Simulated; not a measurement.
# Bi monolayer: from the cell to its phonons

Aim: the vibrations of Bi monolayer, their spectra, and whether the structure is stable.

Calculated with an electronic-structure code; DFT PBE, scalar-relativistic, plane waves, PAW.

## Step 1: Starting point

The cell holds 2 atoms: 2 Bi. Cell: a = 4.330 Å, b = 4.330 Å, c = 20.000 Å, α = 90.0°, β = 90.0°, γ = 120.0°. Vacuum lies along c.

## Step 2: Relaxation

The cell and atoms are relaxed, since residual forces and stress would shift the frequencies.

The program solves this slab on a cell height of its own, 27.3 Å, in place of the one typed.

Contents of input.yaml:

```yaml
crystal:
  lattice:
    - [4.33, 0.0, 0.0]
    - [-2.165, 3.74989, 0.0]
    - [0.0, 0.0, 20.0]
  atoms:
    - { symbol: Bi, position: [0.333333, 0.666667, 0.54325] }
    - { symbol: Bi, position: [0.666667, 0.333333, 0.45675] }
  periodic: [true, true, false]
kpoints:
  mp_grid: { grid: [9, 9, 1] }
hamiltonian:
  xc: pbe
scf:
  occupations: { method: gaussian, width: 0.02 }
output:
  forces: true
  stress: true
  eigenvalues: true
  write_density: true
  write_potential: true
  elf: true
  volumetric_format: npy
relax:
  adjacent_minimum: "off"
  f_tol: 0.005
  max_steps: 80
  cell: { stress_2d_tol: 0.02 }
```

Run with:

```console
$ dft run input.yaml --threads 8 --pin off --max-ram 14336MiB --backend cpu --events-out ev --progress --plain --runs-dir out
```

Numbers of over 12 decimals in the logs are rounded to 6 here.

Log:

```text
Warning: crystal.periodic: the lattice vector that does not repeat stood 0.000° off the slab's normal, 20.000 Å along it as the deck builds it. The run solves the slab on a vector along the normal, 27.260 Å long, with every atom where it was (on the deck's vector they left 18.27 Å outside them, and the widest stretch free of ions among them is 1.73 Å). A fractional position that the run reports is one of the run's ce [...]
Warning: the atoms were moved onto the symmetric positions of the space group found under crystal.symmetry.tolerance 1.0e-5 (fractional; no operation is sought that the atoms, as they stand in a round, miss by more than twice it, and no atom is moved by as much as it), and the run uses the moved positions. Before a round's move an operation carried an atom to 4.33e-6 Å from where it should land, the largest such dist [...]
crystal.periodic: the lattice vector that does not repeat stood 0.000° off the slab's normal, 20.000 Å along it as the deck builds it. The run solves the slab on a vector along the normal, 27.260 Å long, with every atom where it was (on the deck's vector they left 18.27 Å outside them, and the widest stretch free of ions among them is 1.73 Å). A fractional position that the run reports is one of the run's cell, which [...]
Engine: dft, aarch64-unknown-linux-gnu
Pseudopotentials: kind: paw
Pseudopotential: Bi, paw, valence charge 15, recommended cutoff 420 eV (normal), Bi.paw
Functional definition: PBE
  parameter kappa = 0.804
  parameter beta = 0.066725
  exchange = pbe_x(kappa = kappa, mu = beta*pi^2/3)
  correlation = pbe_c(beta = beta)
Crystal: 2 atoms, lattice volume = 442.621 Å³
Basis set: ecut = 420 eV, 8665 PW (Γ), exchange–correlation on 60×60×384 points (8 copies of the dense FFT grid, shifted against one another)
Bands: 19, of which v1, the nominal top of the filled ones, is band 15 counted from 1 (14 counted from 0)
Symmetry: 12 space group operations
Space group: P-3m1 (ITA 164), of the structure as read, at distance tolerance 7.6e-5 Å
k-points: 12 of 81
Non-local potential: Bi, projectors of the file, l = 0: 2, l = 1: 2, l = 2: 2, l = 3: 2
PAW form: soft (Blöchl's): semilocal exchange-correlation on the pseudo side does not see the compensation charge
PAW one-centre angular grid: Bi, 590 points (default); XC on 64 Gauss nodes
Initial density: superposition of atomic densities (neutral atoms: chi_scale 0, normalization atom), corrected by the library's trained network
Initial wavefunctions: pseudopotential atomic-orbital guess
Functional: x = pbe(κ = 0.804, μ = 0.219515), c = pbe(β = 0.066725)
SCF iter   1: F=—  HF=-24792.879530 eV  |F-HF|=—  |Δ(HF+E_count)|=         —  Δρ=4.68e-4  dr2=1.33e-3  ethr=1.77e-3  ⟨swp⟩=14.2  Hψ=1976  notcnv=0
preconditioner: auto → Resta (q_TF=auto, 1.742 Å⁻¹)  ε∞=1.5  [insulator: Δε(μ)=0.596 eV  Ē_g=7.448 eV  σ=0.020 eV  W_gap=1.00  n_scr=44 (ndim 8)  ℏωp=5.3 eV  f_vac=0.773  D(μ)=0.00/eV (n_scr^D=0)  ε∞_Penn≈1.5  vacuum switching on, ρ_ref=4.0e-3 e/Å³]
SCF iter   2: F=—  HF=-24792.882230 eV  |F-HF|=—  |Δ(HF+E_count)|=   2.70e-3  Δρ=2.53e-4  dr2=4.63e-4  ethr=4.43e-6  ⟨swp⟩=5.2  Hψ=724  notcnv=0
SCF iter   3: F=—  HF=-24792.884034 eV  |F-HF|=—  |Δ(HF+E_count)|=   1.80e-3  Δρ=1.13e-4  dr2=1.69e-4  ethr=1.54e-6  ⟨swp⟩=5.2  Hψ=550  notcnv=0
SCF iter   4: F=—  HF=-24792.884012 eV  |F-HF|=—  |Δ(HF+E_count)|=   2.19e-5  Δρ=2.48e-5  dr2=8.54e-6  ethr=5.64e-7  ⟨swp⟩=3.2  Hψ=514  notcnv=0
SCF iter   5: F=—  HF=-24792.884136 eV  |F-HF|=—  |Δ(HF+E_count)|=   1.24e-4  Δρ=8.04e-6  dr2=5.66e-7  ethr=2.85e-8  ⟨swp⟩=3.2  Hψ=490  notcnv=0
iter 6 did not close the SCF: its close was put off until two iterations running show no level that it waits for move by more than its bar (scf_convergence_deferred on its scf_iter line)
SCF iter   6: F=-24792.884137 eV  HF=-24792.884137 eV  |F-HF|=4.29e-8  |Δ(HF+E_count)|=   1.74e-7  Δρ=2.13e-6  dr2=4.50e-8  ethr=3.33e-10  ⟨swp⟩=19.2  Hψ=2511  notcnv=0
SCF iter   7: F=-24792.884137 eV  HF=-24792.884137 eV  |F-HF|=8.88e-10  |Δ(HF+E_count)|=   5.95e-8  Δρ=5.27e-7  dr2=2.85e-9  ethr=1.50e-10  ⟨swp⟩=11.7  Hψ=1870  notcnv=0
SCF 1 converged in 7 iterations: F = -24792.884137 eV  dr2 = 2.85e-9
  greatest PAW one-centre occupation: 0.987 electrons in one spin orbital (limit 2), on the Bi atom at site 1 (counted from 0), in its partial waves of l = 2
relax step   1: F+E_penalty+E_count = -24792.88413668 eV  Δ(F+E_penalty+E_count) = +0.000e0 eV  max|allowed force component| = 2.688e-4 eV/Å  Δτ_max = 0.0000 Å  P = +0.075 N/m  Ω = 442.621 Å³  fix = [c, alpha, beta]  reactions: c +0.000 N/m  (7 SCF iters, dr2 threshold 1.00e-7 eV, accepted)
Crystal: 2 atoms, lattice volume = 443.670 Å³
Basis set: ecut = 420 eV, 8725 PW (Γ), exchange–correlation on 60×60×384 points (8 copies of the dense FFT grid, shifted against one another)
Initial density: handed on by an earlier stage of this run
Initial wavefunctions: those handed on with the density
iter 1 solved again at ethr=3.30e-8 eV; its pass at ethr=3.10e-3 eV (dr2=9.89e-6 eV) is discarded
SCF iter   1: F=—  HF=-24792.884219 eV  |F-HF|=—  |Δ(HF+E_count)|=         —  Δρ=3.22e-5  dr2=8.61e-6  ethr=3.30e-8  ⟨swp⟩=4.8  Hψ=2069  notcnv=0
preconditioner: auto → Resta (q_TF=auto, 1.741 Å⁻¹)  ε∞=1.5  [insulator: Δε(μ)=0.579 eV  Ē_g=7.432 eV  σ=0.020 eV  W_gap=1.00  n_scr=44 (ndim 8)  ℏωp=5.3 eV  f_vac=0.773  D(μ)=0.00/eV (n_scr^D=0)  ε∞_Penn≈1.5  vacuum switching on, ρ_ref=4.0e-3 e/Å³]
SCF iter   2: F=—  HF=-24792.884238 eV  |F-HF|=—  |Δ(HF+E_count)|=   1.86e-5  Δρ=1.70e-5  dr2=7.83e-7  ethr=2.87e-8  ⟨swp⟩=2.9  Hψ=422  notcnv=0
SCF iter   3: F=—  HF=-24792.884238 eV  |F-HF|=—  |Δ(HF+E_count)|=   2.51e-8  Δρ=6.69e-6  dr2=1.38e-7  ethr=2.61e-9  ⟨swp⟩=2.1  Hψ=283  notcnv=0
SCF iter   4: F=-24792.884238 eV  HF=-24792.884238 eV  |F-HF|=1.82e-9  |Δ(HF+E_count)|=   3.61e-8  Δρ=5.60e-7  dr2=1.67e-9  ethr=3.42e-11  ⟨swp⟩=15.8  Hψ=2531  notcnv=0
SCF 2 converged in 4 iterations: F = -24792.884238 eV  dr2 = 1.67e-9
relax step   2: F+E_penalty+E_count = -24792.88423816 eV  Δ(F+E_penalty+E_count) = -1.015e-4 eV  max|allowed force component| = 7.758e-3 eV/Å  Δτ_max = 0.0015 Å  P = +0.045 N/m  Ω = 443.670 Å³  energy of the carried Pulay correction = -3.028e-5 eV  fix = [c, alpha, beta]  reactions: c +0.000 N/m  (4 SCF iters, dr2 threshold 1.02e-8 eV, accepted)
Crystal: 2 atoms, lattice volume = 445.858 Å³
Basis set: ecut = 420 eV, 8785 PW (Γ), exchange–correlation on 60×60×384 points (8 copies of the dense FFT grid, shifted against one another)
iter 1 solved again at ethr=3.99e-7 eV; its pass at ethr=3.10e-3 eV (dr2=1.20e-4 eV) is discarded
SCF iter   1: F=—  HF=-24792.883501 eV  |F-HF|=—  |Δ(HF+E_count)|=         —  Δρ=9.83e-5  dr2=5.60e-5  ethr=3.99e-7  ⟨swp⟩=4.0  Hψ=1958  notcnv=0
preconditioner: auto → Resta (q_TF=auto, 1.740 Å⁻¹)  ε∞=1.5  [insulator: Δε(μ)=0.573 eV  Ē_g=6.947 eV  σ=0.020 eV  W_gap=1.00  n_scr=44 (ndim 8)  ℏωp=5.1 eV  f_vac=0.772  D(μ)=0.00/eV (n_scr^D=0)  ε∞_Penn≈1.5  vacuum switching on, ρ_ref=3.5e-3 e/Å³]
SCF iter   2: F=—  HF=-24792.883508 eV  |F-HF|=—  |Δ(HF+E_count)|=   7.01e-6  Δρ=5.17e-5  dr2=9.01e-6  ethr=1.87e-7  ⟨swp⟩=3.0  Hψ=426  notcnv=0
SCF iter   3: F=—  HF=-24792.883475 eV  |F-HF|=—  |Δ(HF+E_count)|=   3.32e-5  Δρ=1.21e-5  dr2=8.93e-7  ethr=3.00e-8  ⟨swp⟩=2.7  Hψ=396  notcnv=0
SCF iter   4: F=—  HF=-24792.883629 eV  |F-HF|=—  |Δ(HF+E_count)|=   1.54e-4  Δρ=2.56e-6  dr2=2.71e-8  ethr=2.98e-9  ⟨swp⟩=3.2  Hψ=470  notcnv=0
SCF iter   5: F=-24792.883629 eV  HF=-24792.883629 eV  |F-HF|=2.34e-9  |Δ(HF+E_count)|=   3.52e-8  Δρ=6.03e-7  dr2=1.75e-9  ethr=1.25e-11  ⟨swp⟩=15.8  Hψ=2260  notcnv=0
SCF 3 converged in 5 iterations: F = -24792.883629 eV  dr2 = 1.75e-9
relax step   3: F+E_penalty+E_count = -24792.88362903 eV  Δ(F+E_penalty+E_count) = +6.091e-4 eV  max|allowed force component| = 9.050e-2 eV/Å  Δτ_max = 0.0045 Å  P = -0.113 N/m  Ω = 445.858 Å³  energy of the carried Pulay correction = -9.319e-5 eV  fix = [c, alpha, beta]  (5 SCF iters, dr2 threshold 3.76e-9 eV, rejected (line search))
[...]
relax step   4: F+E_penalty+E_count = -24792.88425965 eV  Δ(F+E_penalty+E_count) = -2.149e-5 eV  max|allowed force component| = 1.913e-4 eV/Å  Δτ_max = 0.0005 Å  P = +0.001 N/m  Ω = 444.734 Å³  energy of the carried Pulay correction = -6.092e-5 eV  fix = [c, alpha, beta]  reactions: c +0.000 N/m  (7 SCF iters, accepted)
Initial wavefunctions: pseudopotential atomic-orbital guess (no wavefunctions were taken with the density)
iter 1 solved again at ethr=8.25e-8 eV; its pass at ethr=3.10e-3 eV (dr2=2.47e-5 eV) is discarded
SCF iter   1: F=—  HF=-24792.883596 eV  |F-HF|=—  |Δ(HF+E_count)|=         —  Δρ=2.24e-5  dr2=5.20e-8  ethr=8.25e-8  ⟨swp⟩=7.3  Hψ=3004  notcnv=0
preconditioner: auto → Resta (q_TF=auto, 1.741 Å⁻¹)  ε∞=1.5  [insulator: Δε(μ)=0.578 eV  Ē_g=7.425 eV  σ=0.020 eV  W_gap=1.00  n_scr=44 (ndim 8)  ℏωp=5.3 eV  f_vac=0.773  D(μ)=0.00/eV (n_scr^D=0)  ε∞_Penn≈1.5  vacuum switching on, ρ_ref=4.0e-3 e/Å³]
SCF iter   2: F=—  HF=-24792.884123 eV  |F-HF|=—  |Δ(HF+E_count)|=   5.27e-4  Δρ=1.12e-5  dr2=1.31e-8  ethr=1.73e-10  ⟨swp⟩=3.9  Hψ=670  notcnv=0
SCF iter   3: F=—  HF=-24792.884322 eV  |F-HF|=—  |Δ(HF+E_count)|=   1.99e-4  Δρ=5.84e-7  dr2=8.01e-10  ethr=4.38e-11  ⟨swp⟩=3.3  Hψ=370  notcnv=0
SCF iter   4: F=—  HF=-24792.884325 eV  |F-HF|=—  |Δ(HF+E_count)|=   2.44e-6  Δρ=1.04e-7  dr2=1.36e-10  ethr=2.67e-12  ⟨swp⟩=3.7  Hψ=446  notcnv=0
SCF iter   5: F=—  HF=-24792.884325 eV  |F-HF|=—  |Δ(HF+E_count)|=   4.36e-8  Δρ=2.75e-8  dr2=9.70e-12  ethr=1.00e-12  ⟨swp⟩=2.2  Hψ=284  notcnv=0
SCF iter   6: F=-24792.884325 eV  HF=-24792.884325 eV  |F-HF|=5.09e-11  |Δ(HF+E_count)|=   1.89e-8  Δρ=7.05e-9  dr2=5.93e-13  ethr=1.00e-12  ⟨swp⟩=13.4  Hψ=1634  notcnv=0
SCF 5 converged in 6 iterations: F = -24792.884325 eV  dr2 = 5.93e-13
relax step   5: F+E_penalty+E_count = -24792.88432474 eV  Δ(F+E_penalty+E_count) = -6.509e-5 eV  max|allowed force component| = 1.985e-4 eV/Å  Δτ_max = 0.0000 Å  P = +0.001 N/m  Ω = 444.734 Å³  fix = [c, alpha, beta]  reactions: c +0.000 N/m  stress off target by 1.01e-3 N/m on what of the cell is left free  SCF on the basis re-selected at this cell (its energy is not comparable with the rows above)  (6 SCF iters)
basis re-selected at this cell: Δ(F+E_penalty+E_count) = -6.509e-5 eV, ΔP = -0.000 N/m vs the last step (what re-selecting the basis moved, of the pressure what is left beyond the Pulay correction that the steps carried, after the strain that the cell walked since its last selection, with what the two solves' SCF thresholds leave and, on support functions, any second-order correction that the steps lacked; it is no m [...]
SCF converged after 6 iterations
Free energy (F): -24792.884325 eV
Harris-Foulkes:  -24792.884325 eV  (|F-HF|=5.09e-11)
Internal energy: -24792.884325 eV  (E = F + TS)
E sigma→0 (E₀):  -24792.884325 eV
Fermi energy:    -3.882583 eV
--- Per-component energies (eV) ---
  E_band       = -624.318934
  E_kinetic    = 604.079695
  E_local      = -31481.134173  (includes V_loc(G=0)·N_el)
  E_nonlocal   = 1118.365994
  E_hartree    = 14996.611963
  E_xc         = -301.064323
  E_vxc        = -286.453040  (∫ρ·V_xc dr)
  E_paw        = -21326.627027  (= ΣΔE_a)
  E_vpaw       = -572.400533  (= ΣTr[D̂ρ^β])
  E_aug_tail   = -0.000872  (compensation charges beyond the density's cutoff)
  E_ewald      = 11596.884419
  E_smearing   = -0.000000  (= −TS)
  E_closure    = -0.000000  (closes the sum)
  Σ components = -24792.884325   (vs F -24792.884325, Δ=0.00e0)
--- Forces (eV/Å), atoms counted from 1 ---
  atom   1  Bi     0.00000000    -0.00000000    -0.00019853
  atom   2  Bi    -0.00000000     0.00000000     0.00019853
  max |Σ_I F_I| component: 0.00e0 eV/Å
--- 2D stress c σ (N/m, compression-positive) ---
        0.001012      -0.000000      -0.000000
       -0.000000       0.001012      -0.000000
       -0.000000      -0.000000       0.000000
  P = ½ c Tr σ = 0.0010 N/m
--- Band table (eV; the first three rows and the last of 12) ---
  k-point 0: bands = [... 11 lower, -12.5861, -4.9412, -4.1719, -4.1719, -3.5938, -1.6142, -1.6142, -0.3823]
  k-point 1: bands = [... 11 lower, -12.6295, -5.2673, -4.9125, -4.4231, -2.7802, -1.9504, -1.4024, -0.2311]
  k-point 2: bands = [... 11 lower, -12.8001, -6.3583, -4.9641, -4.9091, -3.1317, -1.4433 (-1.4432°), -1.0907, 0.0834]
  k-point 11: bands = [... 11 lower, -14.3079, -7.3278, -6.1397, -6.1397, -2.7767, -1.1319, -1.1319, 1.9054]
  ° read free of the cell's end (the report's vacuum.weakly_bound_levels)
--- Relaxed structure (4 steps of the walk, 3 accepted, 1 SCFs on fresh bases) ---
  F+E_penalty+E_count = -24792.88432474 eV   max|allowed force component| = 1.985e-4 eV/Å   (the final SCF, on the basis selected at the relaxed cell)
  cell:  # Å, volume = 444.7343 Å³
    - [4.340323, 0.0, 0]
    - [-2.170162, 3.758830, 0]
    - [0, 0, 27.26]
  atoms:
    - { symbol: Bi, position: [0.333333, 0.666667, 0.398495] }
    - { symbol: Bi, position: [0.666667, 0.333333, 0.335181] }
```

Elapsed: 6.7 s, on 8 threads of Arm Neoverse V1, shared host; peak memory 0.9 GiB.

Step by step:

```
step  energy less that of the first step (eV)  largest force component (eV/Å)  volume (Å³)
   1                                   0.0000                          0.0003       442.62
   2                                  -0.0001                          0.0078       443.67
   3                                   0.0005                          0.0905       445.86
   4                                  -0.0001                          0.0002       444.73
  5*                                  -0.0002                          0.0002       444.73
```

Relaxation steps marked * repeat the geometry before them on a plane-wave basis chosen anew for their cell, so energy and pressure can jump there. Relaxation step 3 was tried and not accepted.

The run keeps the 12 symmetry operations that it works with, so distortions that break them were not tested.

```
cell as run  before  after  change
      a (Å)   4.330  4.340  +0.2 %
      b (Å)   4.330  4.340  +0.2 %
```

Final coordinates:

```xyz
2
Lattice="4.3403 0.0000 0.0000 -2.1702 3.7588 0.0000 0.0000 0.0000 27.2600" Properties=species:S:1:pos:R:3
Bi    0.0000    2.5059   10.8630
Bi    2.1702    1.2529    9.1370
```

This step gave:

```
gap on the k-mesh  : 0.5781 eV
direct gap on mesh : 0.5781 eV
area per atom      : 8.157 Å²
```

ELF in the ac plane at fractional y = 0.333, with atoms of Bi within 0.2 Å of it. It is the smooth field of the valence electrons, not physical close to the nuclei.

Ten even steps from '0' (0.00) to '9' (0.63), each cell a mean:
```
00000000000000
00000000000000
00000000000000
00000000000000
00000000000000
00000000000000
00000000000000
00000000000000
00000000000000
00000000000000
00000000000000
00000000000000
23332100000001
67876421000124
66666665444456
65446665333566
52114787655788
20001479999975
00000012233210
00000000000000
00000000000000
00000000000000
00000000000000
00000000000000
```
Columns run along a (4.3 Å), rows up along c (27.3 Å). Atoms in or near the plane, at fractional coordinates: Bi at (0.67, 0.34).

Valence density in the ac plane at fractional y = 0.333, with atoms of Bi within 0.2 Å of it. It is the smooth field of the valence electrons, not physical close to the nuclei.

Ten steps, logarithmic in the rise over the least value, from '0' (0.0 e/Å³) to '9' (4.9 e/Å³), each cell a mean:
```
00000000000000
00000000000000
00000000000000
00000000000000
00000000000000
00000000000000
00000000000000
00000000000000
00000000000000
00000000000000
00000000000000
00000000000000
00000000000000
12222110000011
33333323333322
32222357999864
21111346888753
00000001111110
00000000000000
00000000000000
00000000000000
00000000000000
00000000000000
00000000000000
```
Columns run along a (4.3 Å), rows up along c (27.3 Å). Atoms in or near the plane, at fractional coordinates: Bi at (0.67, 0.34).

Electrostatic potential energy in the ac plane at fractional y = 0.333, with atoms of Bi within 0.2 Å of it. With pseudopotentials it is smooth inside the atoms' cores, unlike the true potential.

Ten even steps from '_' (-16 eV) to '@' (0 eV), each cell a mean:
```
@@@@@@@@@@@@@@@@@@@@@@@@@@@@
@@@@@@@@@@@@@@@@@@@@@@@@@@@@
@@@@@@@@@@@@@@@@@@@@@@@@@@@@
@@@@@@@@@@@@@@@@@@@@@@@@@@@@
@@@@@@@@@@@@@@@@@@@@@@@@@@@@
@@@@@@@@@@@@@@@@@@@@@@@@@@@@
@@@@@@@@@@@@@@@@@@@@@@@@@@@@
@@@@@@@@@@@@@@@@@@@@@@@@@@@@
@@@@@@@@@@@@@@@@@@@@@@@@@@@@
@@@@@@@@@@@@@@@@@@@@@@@@@@@@
@@@@@@@@@@@@@@@@@@@@@@@@@@@@
@@@@@@@@@@@@@@@@@@@@@@@@@@@@
@@@@@@@@@@@@@@@@@@@@@@@@@@@@
%%%%##%%%%%%@@@@@@@@@@@@@@@@
##**++++**##%%####****##%%%%
##%%%%%%%%++::__________..==
%%@@@@@@%%##==..______..--**
@@@@@@@@@@@@@@@@@@%%%%@@@@@@
@@@@@@@@@@@@@@@@@@@@@@@@@@@@
@@@@@@@@@@@@@@@@@@@@@@@@@@@@
@@@@@@@@@@@@@@@@@@@@@@@@@@@@
@@@@@@@@@@@@@@@@@@@@@@@@@@@@
@@@@@@@@@@@@@@@@@@@@@@@@@@@@
@@@@@@@@@@@@@@@@@@@@@@@@@@@@
```
Columns run along a (4.3 Å; values clipped at the 3rd and 97th percentile), rows up along c (27.3 Å). Atoms in or near the plane, at fractional coordinates: Bi at (0.67, 0.34).

## Step 3: Relaxation

The relaxation is repeated from its end on the same settings, as a check that it has come to rest.

input.yaml, the sections that differ from step 2:

```yaml
crystal:
  lattice:
    - [4.3403233605, 0.0, 0.0]
    - [-2.1701616802, 3.7588302908, 0.0]
    - [0.0, 0.0, 27.26]
  atoms:
    - { symbol: Bi, position: [0.3333333333, 0.6666666667, 0.3984945174] }
    - { symbol: Bi, position: [0.6666666667, 0.3333333333, 0.3351811979] }
  periodic: [true, true, false]
output:
  forces: true
  stress: true
  eigenvalues: true
# kpoints, hamiltonian, scf, relax: as in step 2
```

Log:

```text
[...]
Crystal: 2 atoms, lattice volume = 444.734 Å³
Basis set: ecut = 420 eV, 8749 PW (Γ), exchange–correlation on 60×60×384 points (8 copies of the dense FFT grid, shifted against one another)
Bands: 19, of which v1, the nominal top of the filled ones, is band 15 counted from 1 (14 counted from 0)
Symmetry: 12 space group operations
[...]
k-points: 12 of 81
[...]
° read free of the cell's end (the report's vacuum.weakly_bound_levels)
--- Relaxed structure (1 steps of the walk, 1 accepted, 1 SCFs on fresh bases) ---
[...]
cell:  # Å, volume = 444.7343 Å³
    - [4.340323, -2.8867692643485947e-11, 0.0]
    - [-2.170162, 3.758830, 0.0]
    - [0.0, 0.0, 27.26]
  atoms:
    - { symbol: Bi, position: [0.333333, 0.666667, 0.3984945174] }
    - { symbol: Bi, position: [0.666667, 0.333333, 0.3351811979] }
[key lines of the parts left out:]
SCF converged after 4 iterations
Free energy (F): -24792.884325 eV
Fermi energy:    -3.882586 eV
P = ½ c Tr σ = 0.0010 N/m
```

Wall time 2.9 s (8 threads); peak memory 0.88 GiB; 20 s of CPU time.

Little changed from the start: no atom moved by 0.005 Å and no cell edge by 0.1 %.

(Part 1 of 3 ends here.)

[Logs are printed without paths, hosts, clocks, repeated set-up lines and the standing remarks that a program may print on its own settings, such as how far it seeks lower states.]

[Hosts, paths, dates, database ids (printed as entryN), source tags and the programs' standing remarks are cut or masked in the printed files.]
